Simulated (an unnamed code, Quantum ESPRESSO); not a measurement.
## VOs (Pm-3m): zone-centre phonons

Which modes does VOs (Pm-3m) have at the zone centre?

Method: DFT PBEsol, scalar-relativistic, plane waves, PseudoDojo norm-conserving pseudopotentials, in Quantum ESPRESSO 7.5.

### 1. The structure

It takes space group Pm-3m (No. 221, cubic). The conventional cell has a = 3.017 Å, b = 3.017 Å, c = 3.017 Å, α = 90.00°, β = 90.00°, γ = 90.00°. V has 8 Os at 2.61 Å nearest. Nearest to Os lie 8 V at 2.61 Å. Farther neighbours are not listed.

Coordinates:

```cif
data_structure
_symmetry_space_group_name_H-M 'Pm-3m'
_symmetry_Int_Tables_number 221
_cell_length_a 3.0166
_cell_length_b 3.0166
_cell_length_c 3.0166
_cell_angle_alpha 90.000
_cell_angle_beta 90.000
_cell_angle_gamma 90.000
_cell_volume 27.45
loop_
_atom_site_label
_atom_site_type_symbol
_atom_site_symmetry_multiplicity
_atom_site_Wyckoff_symbol
_atom_site_fract_x
_atom_site_fract_y
_atom_site_fract_z
_atom_site_occupancy
V1 V 1 a 0.00000 0.00000 0.00000 1
Os1 Os 1 b 0.50000 0.50000 0.50000 1
```

### 2. A probe with smearing

A cheap run with smearing and empty bands tells whether the crystal has a gap, which decides between fixed occupations and smearing later on.

The input, probe.in:

```
&CONTROL
  calculation = 'scf'
  prefix      = 'x'
  outdir      = './tmp'
  pseudo_dir  = './pseudo'
  tprnfor     = .true.
  tstress     = .true.
  verbosity   = 'high'
/
&SYSTEM
  ibrav                     = 1
  celldm(1)                 = 5.70049792
  nat                       = 2
  ntyp                      = 2
  ecutwfc                   = 84.0
  occupations               = 'smearing'
  smearing                  = 'gaussian'
  degauss                   = 0.01
  nspin                     = 2
  starting_magnetization(1) = 0.154
/
&ELECTRONS
  conv_thr         = 1.0d-07
  mixing_beta      = 0.4
  electron_maxstep = 100
/
ATOMIC_SPECIES
 V      50.9415  V.upf
 Os    190.2300  Os.upf
ATOMIC_POSITIONS crystal
 V      0.000000000   0.000000000   0.000000000
 Os     0.500000000   0.500000000   0.500000000
K_POINTS automatic
 6 6 6 0 0 0
```

Command:

```console
> OMP_NUM_THREADS=1 mpirun -n 4 pw.x -nk 4 -in probe.in > probe.out
```

Log:

```text
[banners, grids, parts of the stress and lines that vanish by symmetry left out]
Program PWSCF v.7.5
     bravais-lattice index     =            1
     lattice parameter (alat)  =       5.7005  a.u.
[...]
kinetic-energy cutoff     =      84.0000  Ry
     charge density cutoff     =     336.0000  Ry
     scf convergence threshold =      1.0E-07
[...]
Exchange-correlation= PBESOL
                           (   1   4  10   8   0   0   0)
[...]
48 Sym. Ops., with inversion, found
[...]
(     0          1          0      )
                  (     0          0          1      )
[...]
(  0.0000000  1.0000000  0.0000000 )
                  (  0.0000000  0.0000000  1.0000000 )
[...]
(     0         -1          0      )
[...]
(     1          0          0      )
[...]
( -1.0000000  0.0000000  0.0000000 )
                  (  0.0000000  1.0000000  0.0000000 )
[...]
number of k points=    20  Gaussian smearing, width (Ry)=  0.0100
[...]
atom   1 (R=0.357)  charge= 11.3496  magn= -0.0016
     atom   2 (R=0.357)  charge= 13.3098  magn=  0.0003
     End of self-consistent calculation
[...]
the Fermi energy is    21.9694 ev
!    total energy              =    -349.80652582 Ry
[...]
convergence has been achieved in  14 iterations
[...]
atom    1 type  1   force =     0.00000000    0.00000000    0.00000000
     atom    2 type  2   force =     0.00000000    0.00000000    0.00000000
[...]
Total force =     0.000000     Total SCF correction =     0.000000
[...]
total   stress  (Ry/bohr**3)                   (kbar)     P=      -89.13
[...]
XML data file, charge density, pseudopotentials, collected wavefunctions

   JOB DONE.

[key lines of the parts left out:]
total magnetization       =    -0.00 Bohr mag/cell
```

Elapsed: 11 s, on 4 MPI ranks of Intel Xeon Platinum 8488C (Sapphire Rapids), shared host.

Read from the output:

```yaml
volume_per_atom: 13.72 Å³
pressure: -8.913 GPa
gap_on_the_k_mesh: 0 eV
site_moments: -0.0016, 3.00e-4 μB
```

No gap opens on this mesh, so smearing is kept; the start stands at -8.9 GPa.

### 3. Relaxation

Frequencies change by per cents with a per cent of volume, so the structure is first brought to rest at this level of theory.

The input, relax.in:

```
&CONTROL
  calculation   = 'vc-relax'
  prefix        = 'x'
  outdir        = './tmp'
  pseudo_dir    = './pseudo'
  tprnfor       = .true.
  tstress       = .true.
  forc_conv_thr = 2.0d-05
  etot_conv_thr = 1.0d-07
  nstep         = 40
/
&SYSTEM
  ibrav       = 1
  celldm(1)   = 5.70049792
  nat         = 2
  ntyp        = 2
  ecutwfc     = 84.0
  occupations = 'smearing'
  smearing    = 'mv'
  degauss     = 0.02
/
&ELECTRONS
  conv_thr         = 1.0d-11
  mixing_beta      = 0.7
  electron_maxstep = 100
/
&IONS
/
&CELL
  press_conv_thr = 0.1
/
ATOMIC_SPECIES
 V      50.9415  V.upf
 Os    190.2300  Os.upf
ATOMIC_POSITIONS crystal
 V      0.000000000   0.000000000   0.000000000
 Os     0.500000000   0.500000000   0.500000000
K_POINTS automatic
 10 10 10 0 0 0
```

Command:

```console
> OMP_NUM_THREADS=1 mpirun -n 4 pw.x -nk 4 -in relax.in > relax.out
```

Log:

```text
[banners, grids, parts of the stress and lines that vanish by symmetry left out]
[banner, memory and clock lines left out]
Program PWSCF v.7.5

[...]
kinetic-energy cutoff     =      84.0000  Ry
     charge density cutoff     =     336.0000  Ry
     scf convergence threshold =      1.0E-11
[...]
energy convergence thresh.=      1.0E-07
     force convergence thresh. =      2.0E-05
     press convergence thresh. =      1.0E-01
     Exchange-correlation= PBESOL
                           (   1   4  10   8   0   0   0)
[...]
48 Sym. Ops., with inversion, found
[...]
number of k points=    56  Marzari-Vanderbilt smearing, width (Ry)=  0.0200
[...]
End of self-consistent calculation
[...]
the Fermi energy is    21.9667 ev
!    total energy              =    -349.80605670 Ry
[...]
convergence has been achieved in  12 iterations
[...]
atom    1 type  1   force =     0.00000000    0.00000000    0.00000000
     atom    2 type  2   force =     0.00000000    0.00000000    0.00000000
     Total force =     0.000000     Total SCF correction =     0.000000
[...]
total   stress  (Ry/bohr**3)                   (kbar)     P=      -84.82
[...]
number of bfgs steps    =   0
[...]
CELL_PARAMETERS (alat=  5.70049792)
[...]
ATOMIC_POSITIONS (crystal)
V                0.0000000000        0.0000000000        0.0000000000
Os               0.5000000000        0.5000000000        0.5000000000
[...]
New effective cutoffs (rho, wfc):  345.19   86.47
[...]
End of self-consistent calculation
[...]
the Fermi energy is    23.1159 ev
!    total energy              =    -349.80719552 Ry
[...]
convergence has been achieved in   8 iterations
[...]
atom    1 type  1   force =     0.00000000    0.00000000    0.00000000
     atom    2 type  2   force =     0.00000000    0.00000000    0.00000000
     Total force =     0.000000     Total SCF correction =     0.000000
[...]
total   stress  (Ry/bohr**3)                   (kbar)     P=       47.66
[...]
number of bfgs steps    =   1
[...]
CELL_PARAMETERS (alat=  5.70049792)
[...]
ATOMIC_POSITIONS (crystal)
V                0.0000000000        0.0000000000        0.0000000000
Os               0.5000000000        0.5000000000        0.5000000000
[...]
New effective cutoffs (rho, wfc):  341.65   85.59
[...]
End of self-consistent calculation
[...]
the Fermi energy is    22.7032 ev
!    total energy              =    -349.80761466 Ry
[...]
convergence has been achieved in   8 iterations
[...]
atom    1 type  1   force =     0.00000000    0.00000000    0.00000000
     atom    2 type  2   force =     0.00000000    0.00000000    0.00000000
     Total force =     0.000000     Total SCF correction =     0.000000
[...]
total   stress  (Ry/bohr**3)                   (kbar)     P=       -2.32
[...]
number of bfgs steps    =   2
[...]
CELL_PARAMETERS (alat=  5.70049792)
[...]
ATOMIC_POSITIONS (crystal)
[...]
New effective cutoffs (rho, wfc):  341.81   85.63
[...]
End of self-consistent calculation
[...]
the Fermi energy is    22.7223 ev
!    total energy              =    -349.80761571 Ry
[...]
convergence has been achieved in   6 iterations
[...]
atom    1 type  1   force =     0.00000000    0.00000000    0.00000000
     atom    2 type  2   force =     0.00000000    0.00000000    0.00000000
     Total force =     0.000000     Total SCF correction =     0.000000
[...]
total   stress  (Ry/bohr**3)                   (kbar)     P=       -0.06
[...]
number of bfgs steps    =   3
[...]
small trust_radius: resetting bfgs history
[...]
CELL_PARAMETERS (alat=  5.70049792)
[...]
ATOMIC_POSITIONS (crystal)
[...]
New effective cutoffs (rho, wfc):  341.82   85.63
[...]
End of self-consistent calculation
[...]
the Fermi energy is    22.7231 ev
!    total energy              =    -349.80761571 Ry
[...]
convergence has been achieved in   4 iterations
[...]
atom    1 type  1   force =     0.00000000    0.00000000    0.00000000
     atom    2 type  2   force =     0.00000000    0.00000000    0.00000000
     Total force =     0.000000     Total SCF correction =     0.000000
[...]
total   stress  (Ry/bohr**3)                   (kbar)     P=        0.03
[...]
bfgs converged in   5 scf cycles and   4 bfgs steps
[...]
End of BFGS Geometry Optimization
     Final enthalpy           =    -349.8076157112 Ry
     File ./tmp/x.bfgs deleted, as requested
[...]
CELL_PARAMETERS (alat=  5.70049792)
[...]
ATOMIC_POSITIONS (crystal)
V                0.0000000000        0.0000000000        0.0000000000
Os               0.5000000000        0.5000000000        0.5000000000
[...]
Final scf calculation at the relaxed structure.
[...]
kinetic-energy cutoff     =      84.0000  Ry
     charge density cutoff     =     336.0000  Ry
     scf convergence threshold =      1.0E-13
[...]
press convergence thresh. =      1.0E-01
     Exchange-correlation= PBESOL
                           (   1   4  10   8   0   0   0)
[...]
48 Sym. Ops., with inversion, found
[...]
number of k points=    56  Marzari-Vanderbilt smearing, width (Ry)=  0.0200
[...]
End of self-consistent calculation
[...]
the Fermi energy is    22.7231 ev
!    total energy              =    -349.80760825 Ry
[...]
convergence has been achieved in  14 iterations
[...]
atom    1 type  1   force =     0.00000000    0.00000000    0.00000000
     atom    2 type  2   force =     0.00000000    0.00000000    0.00000000
     Total force =     0.000000     Total SCF correction =     0.000000
[...]
total   stress  (Ry/bohr**3)                   (kbar)     P=       -0.02
[...]
XML data file, charge density, pseudopotentials, collected wavefunctions
```

The job ended after 42 s (4 MPI ranks; 2.8 min of CPU time).

The steps of the relaxation:

```tsv
step	energy less that of the first step (eV)	largest force (eV/Å)	pressure (GPa)	volume (Å³)
1	0.0000	0.0000	-8.48	27.45
2	-0.0155	0.0000	4.77	26.28
3	-0.0212	0.0000	-0.23	26.69
4	-0.0212	0.0000	-0.01	26.67
5	-0.0212	0.0000	0.00	26.67
6	-0.0211	0.0000	0.00	26.67
```

```tsv
conventional cell, symmetrised	before	after	change
a (Å)	3.017	2.988	-1.0 %
b (Å)	3.017	2.988	-1.0 %
c (Å)	3.017	2.988	-1.0 %
volume (Å³/atom)	13.72	13.33	-2.8 %
```

The relaxed structure:

```cif
data_structure
_symmetry_space_group_name_H-M 'P 1'
_symmetry_Int_Tables_number 1
_cell_length_a 2.9877
_cell_length_b 2.9877
_cell_length_c 2.9877
_cell_angle_alpha 90.000
_cell_angle_beta 90.000
_cell_angle_gamma 90.000
_cell_volume 26.67
loop_
_atom_site_label
_atom_site_type_symbol
_atom_site_fract_x
_atom_site_fract_y
_atom_site_fract_z
_atom_site_occupancy
V1 V 0.00000 0.00000 0.00000 1
Os2 Os 0.50000 0.50000 0.50000 1
```

The last row of the table of steps is pw.x's closing run on a basis chosen anew for the final cell, so its energy can jump.

Read from the output:

```
volume per atom : 13.33 Å³
pressure        : -0.002 GPa
```

The volume changes by -2.8 % from the cell with which this run began.

### 4. Self-consistent run for the response

The response is built on this ground state, so it is converged far tighter than an energy would need. Smearing stays on, as the first look found no gap above 0.3 eV.

The input, scf.in:

```
&CONTROL
  calculation = 'scf'
  prefix      = 'x'
  outdir      = './tmp'
  pseudo_dir  = './pseudo'
  tprnfor     = .true.
  tstress     = .true.
/
&SYSTEM
  ibrav       = 1
  celldm(1)   = 5.64592376
  nat         = 2
  ntyp        = 2
  ecutwfc     = 84.0
  occupations = 'smearing'
  smearing    = 'mv'
  degauss     = 0.02
/
&ELECTRONS
  conv_thr         = 1.0d-12
  mixing_beta      = 0.7
  electron_maxstep = 100
/
ATOMIC_SPECIES
 V      50.9415  V.upf
 Os    190.2300  Os.upf
ATOMIC_POSITIONS crystal
 V      0.000000000   0.000000000   0.000000000
 Os     0.500000000   0.500000000   0.500000000
K_POINTS automatic
 12 12 12 0 0 0
```

Command:

```console
> OMP_NUM_THREADS=1 mpirun -n 4 pw.x -nk 4 -in scf.in > scf.out
```

Log:

```text
[banners, grids, parts of the stress and lines that vanish by symmetry left out]
[banner, memory and clock lines left out]
Program PWSCF v.7.5

[...]
kinetic-energy cutoff     =      84.0000  Ry
     charge density cutoff     =     336.0000  Ry
     scf convergence threshold =      1.0E-12
[...]
Exchange-correlation= PBESOL
                           (   1   4  10   8   0   0   0)
[...]
48 Sym. Ops., with inversion, found
[...]
number of k points=    84  Marzari-Vanderbilt smearing, width (Ry)=  0.0200
[...]
End of self-consistent calculation
[...]
the Fermi energy is    22.7248 ev
!    total energy              =    -349.80767727 Ry
[...]
convergence has been achieved in  13 iterations
[...]
atom    1 type  1   force =     0.00000000    0.00000000    0.00000000
     atom    2 type  2   force =     0.00000000    0.00000000    0.00000000
     Total force =     0.000000     Total SCF correction =     0.000000
[...]
total   stress  (Ry/bohr**3)                   (kbar)     P=       -0.10
[...]
XML data file, charge density, pseudopotentials, collected wavefunctions
```

Run time: 17 s. Hardware: 4 MPI ranks; 65 s of CPU time.

Read from the output:

| Item | Value |
| --- | --- |
| pressure | -0.01 GPa |

The cell stands at -0.01 GPa, close enough for phonons.

### 5. Linear response at Γ

At q = 0 one unit cell holds all displacements; symmetry groups them into irreducible representations that are solved one by one. With smeared occupations no response to a homogeneous field can be asked.

The input, ph.in:

```
phonons
&INPUTPH
  prefix       = 'x'
  outdir       = './tmp'
  fildyn       = 'g.dyn'
  tr2_ph       = 1.0d-18
  alpha_mix(1) = 0.4
  nmix_ph      = 8
/
0.000000000 0.000000000 0.000000000
```

Command:

```console
> OMP_NUM_THREADS=1 mpirun -n 4 ph.x -nk 4 -in ph.in > ph.out
```

Log:

```text
[banners, grids, parts of the stress and lines that vanish by symmetry left out]
[banner, memory and clock lines left out]
Program PHONON v.7.5

     ./tmp/x.save/

     IMPORTANT: XC functional enforced from input :
     Exchange-correlation= PBESOL
                           (   1   4  10   8   0   0   0)
     Any further DFT definition will be discarded
     Please, verify this is what you really want

     G-vector sticks info

     Reading collected, re-writing distributed wavefunctions in ./tmp/

     Number and degeneracy of irreps per q-point
       N         xq(1)         xq(2)         xq(3)   N irreps
       1   0.000000000   0.000000000   0.000000000       2
        3   3

     Calculation of q =    0.0000000   0.0000000   0.0000000

     phonons

     bravais-lattice index     =            1
     lattice parameter (alat)  =       5.6459  a.u.
     unit-cell volume          =     179.9720 (a.u.)^3
     number of atoms/cell      =            2
     number of atomic types    =            2
     kinetic-energy cut-off    =      84.0000  Ry
     charge density cut-off    =     336.0000  Ry
     convergence threshold     =      1.0E-18
     beta                      =       0.4000
     number of iterations used =            8
     Exchange-correlation= PBESOL
                           (   1   4  10   8   0   0   0)

     celldm(1)=    5.64592  celldm(2)=    0.00000  celldm(3)=    0.00000
     celldm(4)=    0.00000  celldm(5)=    0.00000  celldm(6)=    0.00000

     crystal axes: (cart. coord. in units of alat)
               a(1) = (  1.0000  0.0000  0.0000 )
               a(2) = (  0.0000  1.0000  0.0000 )
               a(3) = (  0.0000  0.0000  1.0000 )

     reciprocal axes: (cart. coord. in units 2 pi/alat)
               b(1) = (  1.0000  0.0000  0.0000 )
               b(2) = (  0.0000  1.0000  0.0000 )
               b(3) = (  0.0000  0.0000  1.0000 )

     Atoms inside the unit cell:

     Cartesian axes

     site n.  atom      mass           positions (alat units)
        1  V      50.9415   tau(    1) = (    0.00000    0.00000    0.00000  )
        2  Os    190.2300   tau(    2) = (    0.50000    0.50000    0.50000  )

     Computing dynamical matrix for
                    q = (   0.0000000   0.0000000   0.0000000 )

     49 Sym.Ops. (with q -> -q+G )

     G cutoff =  271.2999  (  18805 G-vectors)     FFT grid: ( 36, 36, 36)

     number of k points=    84  Marzari-Vanderbilt smearing, width (Ry)=  0.0200
                       cart. coord. in units 2pi/alat
        k(    1) = (   0.0000000   0.0000000   0.0000000), wk =   0.0011574
        k(    2) = (   0.0000000   0.0000000   0.0833333), wk =   0.0069444
        k(    3) = (   0.0000000   0.0000000   0.1666667), wk =   0.0069444
        [... further k-points left out ...]

     PseudoPot. # 1 for V  read from file:
     ./pseudo/V.upf
     Pseudo is Norm-conserving + core correction, Zval = 13.0
     Using radial grid of 1536 points,  6 beta functions with:
                l(1) =   0
                l(2) =   0
                l(3) =   1
                l(4) =   1
                l(5) =   2
                l(6) =   2

     PseudoPot. # 2 for Os read from file:
     ./pseudo/Os.upf
     Pseudo is Norm-conserving + core correction, Zval = 16.0
     Using radial grid of 1328 points,  8 beta functions with:
                l(1) =   0
                l(2) =   0
                l(3) =   1
                l(4) =   1
                l(5) =   2
                l(6) =   2
                l(7) =   3
                l(8) =   3

     Mode symmetry, O_h (m-3m)  point group:

     Atomic displacements:
     There are    2 irreducible representations

     Representation     1      3 modes -  To be done

     Representation     2      3 modes -  To be done

     Alpha used in Ewald sum =   2.8000

     Representation #   1 modes #   1   2   3

     Self-consistent Calculation
      thresh= 1.000E-02 alpha_mix =  0.400 |ddv_scf|^2 =  7.305E-06
      thresh= 2.703E-04 alpha_mix =  0.400 |ddv_scf|^2 =  1.691E-07
      thresh= 4.112E-05 alpha_mix =  0.400 |ddv_scf|^2 =  8.717E-09
      thresh= 9.337E-06 alpha_mix =  0.400 |ddv_scf|^2 =  3.361E-10
      thresh= 1.833E-06 alpha_mix =  0.400 |ddv_scf|^2 =  3.615E-12
      thresh= 1.901E-07 alpha_mix =  0.400 |ddv_scf|^2 =  5.359E-13
      thresh= 7.320E-08 alpha_mix =  0.400 |ddv_scf|^2 =  1.029E-14
      thresh= 1.014E-08 alpha_mix =  0.400 |ddv_scf|^2 =  2.806E-16
      thresh= 1.675E-09 alpha_mix =  0.400 |ddv_scf|^2 =  1.022E-17
      thresh= 3.196E-10 alpha_mix =  0.400 |ddv_scf|^2 =  1.114E-19

     End of self-consistent calculation

     Convergence has been achieved

     Representation #   2 modes #   4   5   6

     Self-consistent Calculation
      thresh= 1.000E-02 alpha_mix =  0.400 |ddv_scf|^2 =  7.488E-06
      thresh= 2.736E-04 alpha_mix =  0.400 |ddv_scf|^2 =  2.409E-07
      thresh= 4.909E-05 alpha_mix =  0.400 |ddv_scf|^2 =  1.285E-08
      thresh= 1.134E-05 alpha_mix =  0.400 |ddv_scf|^2 =  5.783E-10
      thresh= 2.405E-06 alpha_mix =  0.400 |ddv_scf|^2 =  6.978E-12
      thresh= 2.642E-07 alpha_mix =  0.400 |ddv_scf|^2 =  6.446E-13
      thresh= 8.029E-08 alpha_mix =  0.400 |ddv_scf|^2 =  2.634E-14
      thresh= 1.623E-08 alpha_mix =  0.400 |ddv_scf|^2 =  2.805E-16
      thresh= 1.675E-09 alpha_mix =  0.400 |ddv_scf|^2 =  1.201E-17
      thresh= 3.466E-10 alpha_mix =  0.400 |ddv_scf|^2 =  3.113E-19

     End of self-consistent calculation

     Convergence has been achieved

     Number of q in the star =    1
     List of q in the star:
          1   0.000000000   0.000000000   0.000000000

     Diagonalizing the dynamical matrix

     q = (    0.000000000   0.000000000   0.000000000 )

 **************************************************************************
     freq (    1) =      -0.560568 [THz] =     -18.698535 [cm-1]
     freq (    2) =      -0.560568 [THz] =     -18.698535 [cm-1]
     freq (    3) =      -0.560568 [THz] =     -18.698535 [cm-1]
     freq (    4) =       3.638121 [THz] =     121.354666 [cm-1]
     freq (    5) =       3.638121 [THz] =     121.354666 [cm-1]
     freq (    6) =       3.638121 [THz] =     121.354666 [cm-1]
 **************************************************************************

     Mode symmetry, O_h (m-3m)  point group:

     freq (   1-   3) =        -18.7  [cm-1]   --> T_1u G_15  G_4- I
     freq (   4-   6) =        121.4  [cm-1]   --> T_1u G_15  G_4- I
```

It took 3.6 min on 4 MPI ranks.

This step gave:

| Quantity | Value |
| --- | --- |
| largest acoustic frequency at the zone centre before the sum rule | -18.7 cm⁻¹ |
| highest optical zone-centre mode (no LO-TO term) | 121.3 cm⁻¹ |
| lowest optical zone-centre mode | 121.3 cm⁻¹ |

The acoustic modes at Γ come out as far as 18.7 cm⁻¹ from zero, where they should vanish, a sizeable error of basis and grid or of the response kernel of this functional.

(Continued in part 2 of 2.)

[Host names and launcher messages were left out of these logs when they were recorded.]

[Logs are printed without paths, hosts, clocks, repeated set-up lines and the standing remarks that a program may print on its own settings, such as how far it seeks lower states.]

[Hosts, paths, dates, database ids (printed as entryN), source tags and the programs' standing remarks are cut or masked in the printed files.]
